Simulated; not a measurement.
Computed results, one entry a study.

**Ir wire along [100], 21 atoms a period: bands along the axis**

The cell holds 21 atoms: 21 Ir. Cell: a = 14.540 Å, b = 14.540 Å, c = 3.767 Å, α = 90.0°, β = 90.0°, γ = 90.0°. Vacuum lies along a and b. The structure's axis is c.

```
method                                                      : DFT PBE, plane waves, PAW; relaxation of a wire's period; PAW set soft_1 (and 1 further level or step)
program                                                     : unnamed code
settings of one run                                         : cutoff 420 eV, 1×1×21 k-mesh, Fermi-Dirac occupations, smearing width 0.05 eV, PAW set soft 1
cost                                                        : 2 runs, 11 min in all on 4 threads of Arm Neoverse V1, shared host (the runs of this entry)
notes                                                       : Values taken over the cell’s volume include its vacuum. Spin-orbit coupling is left out. Spin-orbit coupling is left out, which matters for the bands of heavy atoms.
cell length, PBE                                            : 3.767 Å
ballistic conductance by band crossings, a lower bound, PBE : 8 G₀
```

Under PBE the cell's length is 3.77 Å, and the bands cross the Fermi level 8 times between Γ and Z, which gives a perfect wire at least 8 G₀ (opposite crossings within one step of the path cancel in such a count). No spin was allowed, though thin wires with open d shells can turn magnetic.

[Logs are printed without paths, hosts, clocks, repeated set-up lines and the standing remarks that a program may print on its own settings, such as how far it seeks lower states.]

[Hosts, paths, dates, database ids (printed as entryN), source tags and the programs' standing remarks are cut or masked in the printed files.]
